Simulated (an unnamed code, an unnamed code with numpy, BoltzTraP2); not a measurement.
# Strain and the band edges of Mg3AsP (invented, antiperovskite type), part 2 of 2

What does a small strain do to the gap and valleys of Mg3AsP (invented, antiperovskite type)? The cell was relaxed beforehand at this level; its volume lies 18.3 % under that of the starting entry.

unnamed code; DFT PBE, scalar-relativistic, plane waves, PAW.

So far. Step 6 (Strained cell: along z, +0.5 %): At this level the gap is 0.33 eV on the k-mesh of the self-consistent run, which can miss the band edges. Step 7 (Strained cell: along z, -0.5 %): The run ends at a pressure of 0.25 GPa.

**8. Strained cell: shear along [111], +0.5 % (continued)**

From the run's Fermi level; bands 1 to 25 are filled. Levels at the listed points:

```csv
k1,k2,k3,band 23 (eV),band 24 (eV),band 25 (eV),band 26 (eV),band 27 (eV),band 28 (eV)
0,0,0,-0.2177,-0.1702,-0.1702,0.1699,0.2357,0.2357
0,0.5,0.5,-0.8618,-0.8254,-0.4559,0.5818,0.7026,2.129
0.5,0,0.5,-0.8618,-0.8254,-0.4559,0.5818,0.7026,2.129
0.5,0.5,0,-0.8618,-0.8254,-0.4559,0.5818,0.7026,2.129
0,0,0,-0.2177,-0.1702,-0.1702,0.1699,0.2357,0.2357
```

The run ends at a pressure of -0.01 GPa.

**9. Strained cell: shear along [111], -0.5 %**

The opposite sign, so that central differences cancel the even orders.

The cell differs from the one that the last finished run ended in (α 89.4 → 90.6°, β 89.4 → 90.6°, γ 89.4 → 90.6°).

File input.yaml:

```yaml
crystal:
  lattice:
    - [4.8005113506, -0.0240025568, -0.0240025568]
    - [-0.0240025568, 4.8005113506, -0.0240025568]
    - [-0.0240025568, -0.0240025568, 4.8005113506]
  atoms:
    - { symbol: As, position: [0.0, 0.0, 0.0] }
    - { symbol: P, position: [0.5, 0.5, 0.5] }
    - { symbol: Mg, position: [0.5, 0.5, 0.0] }
    - { symbol: Mg, position: [0.5, 0.0, 0.5] }
    - { symbol: Mg, position: [0.0, 0.5, 0.5] }
kpoints:
  mp_grid: { grid: [6, 6, 6] }
hamiltonian:
  xc: pbe
scf:
  occupations: { method: gaussian, width: 0.01 }
  n_extra_bands: 9
output:
  forces: true
  stress: true
  eigenvalues: true
  eigenstates:
    kpoints:
      - [0.0, 0.0, 0.0]
      - [0.0, 0.5, 0.5]
      - [0.5, 0.0, 0.5]
      - [0.5, 0.5, 0.0]
      - [0.0, 0.0, 0.0]
  write_potential: true
  volumetric_format: npy
```

Run with:

```
dft run input.yaml --threads 4 --pin off --max-ram 9216MiB --backend cpu --events-out ev --progress --plain --runs-dir out
```

Numbers of over 12 decimals in the logs are rounded to 6 here.

Log:

```text
[...]
Crystal: 5 atoms, lattice volume = 110.619 Å³
Basis set: ecut = 420 eV, 2109 PW (Γ), exchange–correlation on 72×72×72 points (8 copies of the dense FFT grid, shifted against one another)
Bands: 34, of which v1, the nominal top of the filled ones, is band 25 counted from 1 (24 counted from 0)
Symmetry: 12 space group operations
[...]
k-points: 32 of 216
[...]
k-point 0: bands = [... 21 lower, 2.6864, 6.4000, 6.4000, 6.4551, 6.7742, 6.8400, 6.8400, 10.8763, ... 5 higher]
  k-point 1: bands = [... 21 lower, 2.7608, 5.2052, 6.2137, 6.2293, 7.0132, 7.5085, 8.1594, 10.5590, ... 5 higher]
  k-point 2: bands = [... 21 lower, 2.9488, 4.1737, 5.7916, 5.8131, 7.5173, 8.8949, 9.7212, 9.7401, ... 5 higher]
  k-point 31: bands = [... 21 lower, 1.9543, 3.8617, 3.8617, 3.8943, 10.7189, 10.7189, 10.8953, 11.3239, ... 5 higher]
[key lines of the parts left out:]
SCF converged after 7 iterations
Free energy (F): -11384.677075 eV
Fermi energy:    6.614625 eV
P = ⅓ Tr σ = -0.0112 GPa (-0.112 kbar)
```

Run time: 2.1 s. Hardware: 4 threads of Arm Neoverse V2, shared host; peak memory 0.45 GiB; 7.5 s of CPU time.

From the run's Fermi level; bands 1 to 25 are filled. Levels at the listed points:

```csv
k1,k2,k3,band 23 (eV),band 24 (eV),band 25 (eV),band 26 (eV),band 27 (eV),band 28 (eV)
0,0,0,-0.2147,-0.2147,-0.1596,0.1596,0.2253,0.2253
0,0.5,0.5,-0.8724,-0.836,-0.4656,0.5741,0.6895,2.11
0.5,0,0.5,-0.8724,-0.836,-0.4656,0.5741,0.6895,2.11
0.5,0.5,0,-0.8724,-0.836,-0.4656,0.5741,0.6895,2.11
0,0,0,-0.2147,-0.2147,-0.1596,0.1596,0.2253,0.2253
```

The run ends at a pressure of -0.01 GPa.

**10. Deformation potentials**

Levels of different cells share no zero. Differences between bands need none; single edges are taken against the potential at the nuclei and a deep semicore band.

This step: DFT PBE, scalar-relativistic, plane waves, PAW (unnamed code with numpy post-processing).

Numbers from this step:

* bulk modulus: 53.5 GPa
* conduction volume potential: -2.639 eV, from the deepest semicore band
* valence volume potential: 2.08 eV, from the deepest semicore band
* C11: 124.6 GPa
* C12: 17.9 GPa
* C44: 19.2 GPa
* shear deformation potential b: -0.524 eV (Bir-Pikus, valence band at Γ)
* shear deformation potential d: -1.977 eV (Bir-Pikus, valence band at Γ)
* effective acoustic potentials: 2.64, 3.31 eV, electrons and holes, as the scattering model takes them: the volume part, with a shear part where a uniaxial potential or b and d were obtained; below cubic symmetry the r.m.s. over the strain directions that were run, each counted once
* volume deformation potential of the gap: -4.719 eV, dE_gap/dlnV
* pressure coefficient of the gap: 88.3 meV/GPa

Central differences at +-0.005; hydro per unit volume strain; trig: xy = yz = xz; mean over a degenerate set; potential at the nuclei: smooth potential under a Gaussian of 0.2 Å, mean over atoms; neither reference gives absolute potentials. Deformation, by row:

```csv
strain,band,point,kx (Å⁻¹),ky (Å⁻¹),kz (Å⁻¹),"dE/d(strain), from the electrostatic potential at the nuclei (eV)",the same from the deepest semicore band (eV),lowest branch less the mean (eV),highest branch less the mean (eV)
hydro,conduction,Γ,0,0,0,-3.499,-2.639,-,-
hydro,conduction,M,0,-0.654,-0.654,0.705,1.566,-,-
hydro,valence,Γ,0,0,0,1.219,2.08,0,0
zz,conduction,Γ,0,0,0,-3.499,-2.427,-,-
zz,conduction,M,0,-0.654,-0.654,3.732,4.804,-,-
zz,conduction,M,-0.654,-0.654,0,-5.348,-4.275,-,-
zz,valence,Γ,0,0,0,1.22,2.292,-1.048,0.524
trig,conduction,Γ,0,0,0,0.004,0,-,-
trig,conduction,M,0,-0.654,-0.654,-0.266,-0.27,-,-
trig,valence,Γ,0,0,0,-0.007,-0.011,-6.847,3.424
```

One per cent more volume, by uniform scaling, moves the gap of 0.36 eV by -47 meV.

**11. What came out**

* bulk modulus: 53.5 GPa
* conduction volume potential: -2.639 eV, from the deepest semicore band
* valence volume potential: 2.08 eV, from the deepest semicore band
* C11: 124.6 GPa
* C12: 17.9 GPa
* C44: 19.2 GPa
* shear deformation potential b: -0.524 eV (Bir-Pikus, valence band at Γ)
* shear deformation potential d: -1.977 eV (Bir-Pikus, valence band at Γ)
* effective acoustic potentials: 2.64, 3.31 eV, electrons and holes, as the scattering model takes them: the volume part, with a shear part where a uniaxial potential or b and d were obtained; below cubic symmetry the r.m.s. over the strain directions that were run, each counted once
* volume deformation potential of the gap: -4.719 eV, dE_gap/dlnV
* pressure coefficient of the gap: 88.3 meV/GPa

What this shows: The gap changes by -4.72 eV per unit of uniform volume strain, and by 88 meV per GPa of hydrostatic pressure. Uniform shrinking of the cell opens the gap. Differences between bands need no reference. Shifts of a single edge depend on the reference, and neither one used here is absolute. Spin–orbit coupling is left out, which can shift and split bands of the heavier elements. The structure was built on a prototype and is not known to exist; its stability against other structures was not tested. A zone-centre mode is imaginary: this structure is unstable and would distort.

[Launcher and loader lines and one remark on files are left out of these logs.]

[Logs are printed without paths, hosts, clocks, repeated set-up lines and the standing remarks that a program may print on its own settings, such as how far it seeks lower states.]

[Hosts, paths, dates, database ids (printed as entryN), source tags and the programs' standing remarks are cut or masked in the printed files.]
